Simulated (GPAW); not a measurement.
Records of electronic-structure calculations.

## Ballistic transport through H2 in line between two Rh chains, from relaxation to T(E)

The cell holds 18 atoms: 16 Rh and 2 H. Its edges and angles: a = 9.000 Å, b = 9.000 Å, c = 38.156 Å, α = 90.0°, β = 90.0°, γ = 90.0°. Regions: left lead, 8 atoms (8 Rh); channel, 2 atoms (2 H); right lead, 8 atoms (8 Rh). Vacuum lies along a and b. The structure is stacked along c, and the current runs across the ab planes.

```yaml
method: GPAW LCAO, PAW setups; Landauer transmission from Green's functions with principal layers (ASE), zero bias (and 2 further levels or steps)
program: GPAW 26.7.0
settings_of_one_run: DZP basis, PBE, grid spacing 0.2 Å, smearing width 0.1 eV, energies (-2, 2, 0.025) eV, broadening 0.0001 eV, 1×1×2 SCF mesh, 10 k-points along the leads, period 11.5 Å, temperature 300 K, bias (0.1, 0.2, 0.5, 1, 1.5, 2) V
cost: 7 runs, 28 min in all on 1 thread of Arm Neoverse V2, shared host (the runs of this entry)
notes: The leads kept an estimated spacing and the cell its length, so the junction may be under some tension or compression. The geometry comes from the orbital basis, which tends to overbind, and kept the symmetry of the start, so a structure of lower symmetry may lie lower. The run had no spin polarisation, so a magnetic state, which chains and small molecules with open shells often have, wasn’t tested. The currents use the zero-bias T(E) throughout, which holds only while the bias is small against the distance to the nearest feature.
conductance: 1.22 G₀
transmission_at_the_fermi_level_mean_of_the_spins: 1.22
```

In the dzp basis the junction conducts 1.22 G₀ at 300 K, with T = 1.22 a spin at the Fermi level; the sz basis reaches that conductance within 10 %. Relaxation moved atoms by up to 0.15 Å and took the conductance from 1.40 to 1.22 G₀, as a ratio a larger change than the step from dzp to the minimal basis.

[Logs are printed without paths, hosts, clocks, repeated set-up lines and the standing remarks that a program may print on its own settings, such as how far it seeks lower states.]

[Hosts, paths, dates, database ids (printed as entryN), source tags and the programs' standing remarks are cut or masked in the printed files.]
